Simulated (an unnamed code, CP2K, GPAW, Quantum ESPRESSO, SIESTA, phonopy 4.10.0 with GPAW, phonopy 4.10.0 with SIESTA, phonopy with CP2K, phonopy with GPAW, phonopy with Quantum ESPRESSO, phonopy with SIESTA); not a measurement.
# VSi3 (Pm-3m): zone-centre modes from displaced atoms, part 2 of 3

Aim: the zone-centre modes of VSi3 (Pm-3m) from the forces on displaced atoms, in more than one program.

Quantum ESPRESSO 7.5; DFT PBE, scalar-relativistic, plane waves, JTH PAW pseudopotentials (first level; the others are named where they enter).

So far, highest optical zone-centre mode (no LO-TO term) (cm⁻¹): step 5 (force constants by phonopy, Quantum ESPRESSO PBE (own cell)) 277.

The structure was built from a prototype and need not be the compound's stable phase.

### Step 8. From forces to phonons, GPAW PBE (own cell)

Level of this step: DFT PBE, scalar-relativistic, plane waves, GPAW PAW setups (phonopy 4.10.0 with GPAW).

phonons.py reads:

```python
import numpy as np
import phonopy

ph = phonopy.load('phonopy_disp.yaml', produce_fc=False, is_nac=False)
f = np.load('forces.npy')
ph.forces = f - f.mean(axis=1, keepdims=True)
ph.produce_force_constants()
ph.symmetrize_force_constants()
ph.run_qpoints([[0, 0, 0]])
print('THz', np.round(ph.qpoints.frequencies[0], 3))
ph.set_irreps([0, 0, 0], degeneracy_tolerance=0.05)
ph.show_irreps()
```

Launch:

```sh
> python phonons.py
```

The program printed:

```text
THz [-1.184 -1.184 -1.184 -0.     0.     0.     6.302  6.302  6.302  8.293
  8.293  8.293]

-------------------------------
  Irreducible representations
-------------------------------
q-point: [0. 0. 0.]
Point group: m-3m
Point group at q-point: m-3m

Original rotation matrices:

     1         2         3         4         5         6
 --------  --------  --------  --------  --------  --------
  1  0  0  -1  0  0   0 -1  0   0  1  0  -1  0  0   1  0  0
  0  1  0   0 -1  0   1  0  0  -1  0  0   0 -1  0   0  1  0
  0  0  1   0  0 -1   0  0  1   0  0 -1   0  0  1   0  0 -1

     7         8         9        10        11        12
 --------  --------  --------  --------  --------  --------
  0  1  0   0 -1  0   1  0  0  -1  0  0   0 -1  0   0  1  0
 -1  0  0   1  0  0   0 -1  0   0  1  0  -1  0  0   1  0  0
  0  0  1   0  0 -1   0  0 -1   0  0  1   0  0 -1   0  0  1

    13        14        15        16        17        18
 --------  --------  --------  --------  --------  --------
 -1  0  0   1  0  0   0  1  0   0 -1  0   0  0  1   0  0 -1
  0  1  0   0 -1  0   1  0  0  -1  0  0   1  0  0  -1  0  0
  0  0 -1   0  0  1   0  0 -1   0  0  1   0  1  0   0 -1  0

    19        20        21        22        23        24
 --------  --------  --------  --------  --------  --------
  0  0  1   0  0 -1   0  0  1   0  0 -1   0  0  1   0  0 -1
  0 -1  0   0  1  0  -1  0  0   1  0  0   0  1  0   0 -1  0
  1  0  0  -1  0  0   0 -1  0   0  1  0  -1  0  0   1  0  0

    25        26        27        28        29        30
 --------  --------  --------  --------  --------  --------
  0  0 -1   0  0  1   0  0 -1   0  0  1   0  0 -1   0  0  1
  1  0  0  -1  0  0   0 -1  0   0  1  0  -1  0  0   1  0  0
  0 -1  0   0  1  0  -1  0  0   1  0  0   0  1  0   0 -1  0

    31        32        33        34        35        36
 --------  --------  --------  --------  --------  --------
  0  0 -1   0  0  1   0  1  0   0 -1  0   1  0  0  -1  0  0
[...]
37        38        39        40        41        42
 --------  --------  --------  --------  --------  --------
[...]
43        44        45        46        47        48
 --------  --------  --------  --------  --------  --------
[...]
Transformation matrix:

 1.000  0.000  0.000
 0.000  1.000  0.000
 0.000  0.000  1.000

Rotation matrices after transformation matrix:

     E         i        C4        S4       C4^2       sgh
 --------  --------  --------  --------  --------  --------
[...]
C4        S4       C4^2       sgh       C2        sgd
 --------  --------  --------  --------  --------  --------
[...]
C4^2       sgh       C2        sgd       C3        S6
 --------  --------  --------  --------  --------  --------
[...]
C2        sgd       C3        S6        C4        S4
 --------  --------  --------  --------  --------  --------
[...]
C3        S6        C2        sgd       C3        S6
 --------  --------  --------  --------  --------  --------
[...]
C4        S4        C3        S6        C4        S4
 --------  --------  --------  --------  --------  --------
[...]
0  1  0   0 -1  0   0  0  1   0  0 -1   0  0  1   0  0 -1
  1  0  0  -1  0  0   1  0  0  -1  0  0   0 -1  0   0  1  0

    C3        S6        C2        sgd       C3        S6
 --------  --------  --------  --------  --------  --------
  0 -1  0   0  1  0  -1  0  0   1  0  0   0 -1  0   0  1  0
  0  0  1   0  0 -1   0  0  1   0  0 -1   0  0 -1   0  0  1
 -1  0  0   1  0  0   0  1  0   0 -1  0   1  0  0  -1  0  0

    C2        sgd       C3        S6        C4        S4
 --------  --------  --------  --------  --------  --------
 -1  0  0   1  0  0   0  1  0   0 -1  0   1  0  0  -1  0  0
  0  0 -1   0  0  1   0  0 -1   0  0  1   0  0 -1   0  0  1
  0 -1  0   0  1  0  -1  0  0   1  0  0   0  1  0   0 -1  0

Character table:

  1 (  -1.184): T1u
    ( 3,   0.0) ( 3, 180.0) ( 1,   0.0) ( 1, 180.0) ( 1, 180.0) ( 1,   0.0)
    ( 1,   0.0) ( 1, 180.0) ( 1, 180.0) ( 1,   0.0) ( 1, 180.0) ( 1,   0.0)
    ( 1, 180.0) ( 1,   0.0) ( 1, 180.0) ( 1,   0.0) ( 0,   0.0) ( 0,   0.0)
    ( 1, 180.0) ( 1,   0.0) ( 0,   0.0) ( 0,   0.0) ( 1,   0.0) ( 1, 180.0)
    ( 0,   0.0) ( 0,   0.0) ( 1, 180.0) ( 1,   0.0) ( 0,   0.0) ( 0,   0.0)
    ( 1,   0.0) ( 1, 180.0) ( 0,   0.0) ( 0,   0.0) ( 1,   0.0) ( 1, 180.0)
    ( 0,   0.0) ( 0,   0.0) ( 1, 180.0) ( 1,   0.0) ( 0,   0.0) ( 0,   0.0)
    ( 1, 180.0) ( 1,   0.0) ( 0,   0.0) ( 0,   0.0) ( 1,   0.0) ( 1, 180.0)

  4 (  -0.000): T1u
    ( 3,   0.0) ( 3, 180.0) ( 1,   0.0) ( 1, 180.0) ( 1, 180.0) ( 1,   0.0)
    ( 1,   0.0) ( 1, 180.0) ( 1, 180.0) ( 1,   0.0) ( 1, 180.0) ( 1,   0.0)
    ( 1, 180.0) ( 1,   0.0) ( 1, 180.0) ( 1,   0.0) ( 0,   0.0) ( 0,   0.0)
    ( 1, 180.0) ( 1,   0.0) ( 0,   0.0) ( 0,   0.0) ( 1,   0.0) ( 1, 180.0)
    ( 0,   0.0) ( 0,   0.0) ( 1, 180.0) ( 1,   0.0) ( 0,   0.0) ( 0,   0.0)
    ( 1,   0.0) ( 1, 180.0) ( 0,   0.0) ( 0,   0.0) ( 1,   0.0) ( 1, 180.0)
    ( 0,   0.0) ( 0,   0.0) ( 1, 180.0) ( 1,   0.0) ( 0,   0.0) ( 0,   0.0)
    ( 1, 180.0) ( 1,   0.0) ( 0,   0.0) ( 0,   0.0) ( 1,   0.0) ( 1, 180.0)

  7 (   6.302): T2u
[...]
10 (   8.293): T1u
    ( 3,   0.0) ( 3, 180.0) ( 1,   0.0) ( 1, 180.0) ( 1, 180.0) ( 1,   0.0)
    ( 1,   0.0) ( 1, 180.0) ( 1, 180.0) ( 1,   0.0) ( 1, 180.0) ( 1,   0.0)
    ( 1, 180.0) ( 1,   0.0) ( 1, 180.0) ( 1,   0.0) ( 0,   0.0) ( 0,   0.0)
    ( 1, 180.0) ( 1,   0.0) ( 0,   0.0) ( 0,   0.0) ( 1,   0.0) ( 1, 180.0)
    ( 0,   0.0) ( 0,   0.0) ( 1, 180.0) ( 1,   0.0) ( 0,   0.0) ( 0,   0.0)
    ( 1,   0.0) ( 1, 180.0) ( 0,   0.0) ( 0,   0.0) ( 1,   0.0) ( 1, 180.0)
    ( 0,   0.0) ( 0,   0.0) ( 1, 180.0) ( 1,   0.0) ( 0,   0.0) ( 0,   0.0)
    ( 1, 180.0) ( 1,   0.0) ( 0,   0.0) ( 0,   0.0) ( 1,   0.0) ( 1, 180.0)
```

Worked out from the results:

| Quantity | Value |
| --- | --- |
| lowest optical zone-centre mode | -39.49 cm⁻¹ |

No LO-TO term; unit eigenvectors of the mass-weighted matrix. The modes at Γ (shares of kinetic energy by element, %) (negative means imaginary):

```tsv
mode	frequency (cm⁻¹)	symmetry	V %	Si %
1	-39.5	T1u	49	51
2	-39.5	T1u	49	51
3	-39.5	T1u	49	51
4	0.0	T1u	38	62
5	0.0	T1u	38	62
6	0.0	T1u	38	62
7	210.2	T2u	0	100
8	210.2	T2u	0	100
9	210.2	T2u	0	100
10	276.6	T1u	14	86
11	276.6	T1u	14	86
12	276.6	T1u	14	86
```

The highest optical mode goes from 276.6 cm⁻¹ in the first level to 276.6 cm⁻¹, in a cell 0.4 % larger.

### Step 9. Side by side: Quantum ESPRESSO PBE JTH PAW 40 (own cell) and GPAW PBE 600 (own cell)

Both runs label their modes, so like is set beside like.

Numbers from this step:

```yaml
root_mean_square_difference: 2.41 cm⁻¹
largest_difference: 3.11 cm⁻¹
```

Optical modes, paired by symmetry label. Frequencies side by side, by row:

```tsv
q (reciprocal lattice)	mode	Quantum ESPRESSO PBE JTH PAW 40 (own cell) (cm⁻¹)	GPAW PBE 600 (own cell) (cm⁻¹)
0 0 0	1	-36.71	-39.49
0 0 0	2	-36.71	-39.49
0 0 0	3	-36.71	-39.49
0 0 0	7	213.3	210.2
0 0 0	8	213.3	210.2
0 0 0	9	213.3	210.2
0 0 0	10	276.6	276.6
0 0 0	11	276.6	276.6
0 0 0	12	276.6	276.6
```

The largest difference on the solved modes is 3.1 cm⁻¹, 1.1 % of the first level's highest frequency, on a mode that goes from 213 to 210 cm⁻¹.

### Step 10. Forces on displaced atoms, SIESTA PBE DZP

Strictly confined atomic orbitals (DZP) keep the basis small; forces then carry an error of the basis and a ripple from the real-space grid.

This step: DFT PBE, numerical atomic orbitals (DZP), PseudoDojo norm-conserving pseudopotentials converted to PSML (SIESTA 5.4.2).

forces.py reads:

```python
import os
import numpy as np
from ase.io import read, write
from ase.units import Rydberg
from ase.calculators.siesta import Siesta
from ase.calculators.siesta.parameters import Species
from glob import glob

def calculator(label):
    return Siesta(label='siesta', directory=label, command='mpirun -n 4 siesta < PREFIX.fdf > PREFIX.out', xc='PBE', basis_set='DZP',
                  energy_shift=0.005 * Rydberg, mesh_cutoff=800 * Rydberg, spin='non-polarized', pseudo_path=os.path.abspath('pseudo'), symlink_pseudos=True,
                  species=[Species(symbol=e, basis_set='DZP', pseudopotential=e + '.psml') for e in ['V', 'Si']],
                  fdf_arguments={'kgrid.MonkhorstPack': ['12 0 0 0.0', '0 12 0 0.0', '0 0 12 0.0'], 'SCF.DM.Tolerance': 1e-6, 'MaxSCFIterations': 200, 'SCF.MustConverge': True,
                                 'ElectronicTemperature': '0.1 eV', 'SCF.Mixer.Weight': 0.2, 'SCF.Mixer.History': 8, 'Diag.ParallelOverK': True,
                                 'Grid.CellSampling': ['0.5 0.5 0.0', '0.5 0.0 0.5', '0.0 0.5 0.5']})

forces = []
for name in sorted(glob('POSCAR-*')):
    atoms = read(name, format='vasp')
    atoms.calc = calculator(name.replace('POSCAR', 'disp'))
    forces.append(atoms.get_forces())
    print(name, 'energy', round(atoms.get_potential_energy(), 6), 'eV  largest force', round(float(abs(forces[-1]).max()), 5), 'eV/A', flush=True)
np.save('forces.npy', np.array(forces))
```

POSCAR reads:

```
V  Si
 1.0000000000000000
     3.7640878999999985    0.0000000000000000    0.0000000000000000
     0.0000000000000000    3.7640878999999985    0.0000000000000000
     0.0000000000000000    0.0000000000000000    3.7640878999999985
 V   Si 
   1   3
Direct
  0.0000000000000000  0.0000000000000000  0.0000000000000000
  0.0000000000000000  0.5000000000000000  0.5000000000000000
  0.5000000000000000  0.0000000000000000  0.5000000000000000
  0.5000000000000000  0.5000000000000000  0.0000000000000000
```

displace.py reads:

```python
import phonopy
from phonopy.interface.calculator import read_crystal_structure, write_supercells_with_displacements

cell, info = read_crystal_structure('POSCAR', interface_mode='vasp')
ph = phonopy.Phonopy(cell, supercell_matrix=[1, 1, 1], primitive_matrix='P')
ph.generate_displacements(distance=0.01)
write_supercells_with_displacements('vasp', ph.supercell, ph.supercells_with_displacements)
ph.save('phonopy_disp.yaml')
print(len(ph.supercells_with_displacements), 'displaced supercells of', len(ph.supercell), 'atoms')
```

Launch:

```sh
> python displace.py
> python forces.py
```

The program printed:

```text
POSCAR-001 energy -2352.140706 eV  largest force 0.02454 eV/A
POSCAR-002 energy -2352.140634 eV  largest force 0.03087 eV/A
```

Worked out from the results:

```
net force left over, by displaced cell : 2.00e-4, 1.50e-4 eV/Å
```

The largest force components lie between 0.025 and 0.031 eV/Å.

### Step 11. From forces to phonons, SIESTA PBE DZP

phonons.py is that of step 8.

Launch:

```sh
> python phonons.py
```

The program printed:

```text
THz [-1.771 -1.771 -1.771 -0.    -0.     0.     6.113  6.113  6.113  8.29
  8.29   8.29 ]

-------------------------------
  Irreducible representations
-------------------------------
q-point: [0. 0. 0.]
Point group: m-3m
Point group at q-point: m-3m

Original rotation matrices:

     1         2         3         4         5         6
 --------  --------  --------  --------  --------  --------
  1  0  0  -1  0  0   0 -1  0   0  1  0  -1  0  0   1  0  0
  0  1  0   0 -1  0   1  0  0  -1  0  0   0 -1  0   0  1  0
  0  0  1   0  0 -1   0  0  1   0  0 -1   0  0  1   0  0 -1

     7         8         9        10        11        12
 --------  --------  --------  --------  --------  --------
[...]
13        14        15        16        17        18
 --------  --------  --------  --------  --------  --------
[...]
37        38        39        40        41        42
[...]
43        44        45        46        47        48
[...]
Transformation matrix:

 1.000  0.000  0.000
 0.000  1.000  0.000
 0.000  0.000  1.000

[...]
C4^2       sgh       C2        sgd       C3        S6
[...]
C2        sgd       C3        S6        C4        S4
[...]
C3        S6        C2        sgd       C3        S6
[...]
C4        S4        C3        S6        C4        S4
[...]
C3        S6        C2        sgd       C3        S6
 --------  --------  --------  --------  --------  --------
[...]
C2        sgd       C3        S6        C4        S4
 --------  --------  --------  --------  --------  --------
[...]
0  0 -1   0  0  1   0  0 -1   0  0  1   0  0 -1   0  0  1
  0 -1  0   0  1  0  -1  0  0   1  0  0   0  1  0   0 -1  0

Character table:

  1 (  -1.771): T1u
    ( 3,   0.0) ( 3, 180.0) ( 1,   0.0) ( 1, 180.0) ( 1, 180.0) ( 1,   0.0)
    ( 1,   0.0) ( 1, 180.0) ( 1, 180.0) ( 1,   0.0) ( 1, 180.0) ( 1,   0.0)
    ( 1, 180.0) ( 1,   0.0) ( 1, 180.0) ( 1,   0.0) ( 0,   0.0) ( 0,   0.0)
[...]
4 (  -0.000): T1u
[...]
7 (   6.113): T2u
[...]
10 (   8.290): T1u
[...]
( 0,   0.0) ( 0,   0.0) ( 1, 180.0) ( 1,   0.0) ( 0,   0.0) ( 0,   0.0)
    ( 1, 180.0) ( 1,   0.0) ( 0,   0.0) ( 0,   0.0) ( 1,   0.0) ( 1, 180.0)
```

Worked out from the results:

* highest optical zone-centre mode (no LO-TO term): 276.5 cm⁻¹
* lowest optical zone-centre mode: -59.06 cm⁻¹

No LO-TO term; unit eigenvectors of the mass-weighted matrix. Modes at Γ, with each element's share of the kinetic energy (negative means imaginary):

```tsv
mode	frequency (cm⁻¹)	symmetry	V %	Si %
1	-59.1	T1u	47	53
2	-59.1	T1u	47	53
3	-59.1	T1u	47	53
4	0.0	T1u	38	62
5	0.0	T1u	38	62
6	0.0	T1u	38	62
7	203.9	T2u	0	100
8	203.9	T2u	0	100
9	203.9	T2u	0	100
10	276.5	T1u	15	85
11	276.5	T1u	15	85
12	276.5	T1u	15	85
```

Displacements in mode 1 (-59.1 cm⁻¹), the largest set to 1:
```
V1  -0.72  0.15 -0.07
Si2  1.00 -0.03  0.02
Si3  0.15 -0.20  0.02
Si4  0.15 -0.03  0.10
```

Displacements in mode 11 (276.5 cm⁻¹), the largest set to 1:
```
V1   0.54  0.00  0.00
Si2  1.00  0.00  0.00
Si3 -0.99  0.00  0.00
Si4 -0.99  0.00  0.00
```

The highest optical mode goes from 276.6 cm⁻¹ in the first level to 276.5 cm⁻¹ in the same cell.

### Step 12. The two compared: Quantum ESPRESSO PBE JTH PAW 40 (own cell) and SIESTA PBE DZP

Worked out from the results:

```
root-mean-square difference : 14 cm⁻¹
largest difference          : 22.35 cm⁻¹
```

Optical modes, paired by symmetry label. Frequencies side by side, by row:

```tsv
q (reciprocal lattice)	mode	Quantum ESPRESSO PBE JTH PAW 40 (own cell) (cm⁻¹)	SIESTA PBE DZP (cm⁻¹)
0 0 0	1	-36.71	-59.06
0 0 0	2	-36.71	-59.06
0 0 0	3	-36.71	-59.06
0 0 0	7	213.3	203.9
0 0 0	8	213.3	203.9
0 0 0	9	213.3	203.9
0 0 0	10	276.6	276.5
0 0 0	11	276.6	276.5
0 0 0	12	276.6	276.5
```

The largest difference on the solved modes is 22.4 cm⁻¹, 8.1 % of the first level's highest frequency, on a mode that goes from 37i to 59i cm⁻¹.

### Step 13. Displaced cells, CP2K PBE DZVP-MOLOPT-SR-GTH

Gaussian orbitals (DZVP-MOLOPT-SR-GTH) carry the states and a plane-wave grid the density; both limit the forces.

This step: DFT PBE, Gaussian and plane waves, DZVP-MOLOPT-SR-GTH basis, GTH pseudopotentials (CP2K 2026.2).

forces.py reads:

```python
import os
import numpy as np
from ase.io import read, write
from ase.units import Rydberg
from ase.calculators.cp2k import CP2K
from glob import glob

INP = '''&FORCE_EVAL
 &DFT
  &XC
   &XC_FUNCTIONAL PBE
   &END
  &END
  &MGRID
   REL_CUTOFF 60
  &END
  &QS
   EPS_DEFAULT 1E-12
  &END
  &KPOINTS
   SCHEME MONKHORST-PACK 12 12 12
   GAMMA_CENTERED T
  &END
  &SCF
   EPS_SCF 2E-8
   SCF_GUESS ATOMIC
   ADDED_MOS 8
   &DIAGONALIZATION
   &END
   &MIXING
    METHOD BROYDEN_MIXING
    ALPHA 0.2
    NBUFFER 10
   &END
   &SMEAR
    METHOD FERMI_DIRAC
    ELECTRONIC_TEMPERATURE 1160
   &END
  &END
 &END
&END'''

def calculator(label):
    return CP2K(command='mpirun -n 4 cp2k.psmp -s', label=label, xc=None, basis_set='DZVP-MOLOPT-SR-GTH', basis_set_file='BASIS_MOLOPT',
                potential_file='GTH_POTENTIALS', pseudo_potential='GTH-PBE', cutoff=800 * Rydberg, max_scf=200,
                stress_tensor=False, print_level='MEDIUM', inp=INP)

forces = []
for name in sorted(glob('POSCAR-*')):
    atoms = read(name, format='vasp')
    atoms.calc = calculator(name.replace('POSCAR', 'disp'))
    forces.append(atoms.get_forces())
    print(name, 'energy', round(atoms.get_potential_energy(), 6), 'eV  largest force', round(float(abs(forces[-1]).max()), 5), 'eV/A', flush=True)
    atoms.calc.close()
np.save('forces.npy', np.array(forces))
```

POSCAR is that of step 10.

displace.py is that of step 10.

Launch:

```sh
> python displace.py
> python forces.py
```

The program printed:

```text
POSCAR-001 energy -2267.871001 eV  largest force 0.0244 eV/A
POSCAR-002 energy -2267.870907 eV  largest force 0.03048 eV/A
```

Worked out from the results:

```
net force left over, by displaced cell : 2.90e-4, 0 eV/Å
```

The largest force components lie between 0.024 and 0.030 eV/Å.

(Continued in part 3 of 3.)

[Host names and launcher messages were left out of these logs when they were recorded.]

[Logs are printed without paths, hosts, clocks, repeated set-up lines and the standing remarks that a program may print on its own settings, such as how far it seeks lower states.]

[Hosts, paths, dates, database ids (printed as entryN), source tags and the programs' standing remarks are cut or masked in the printed files.]
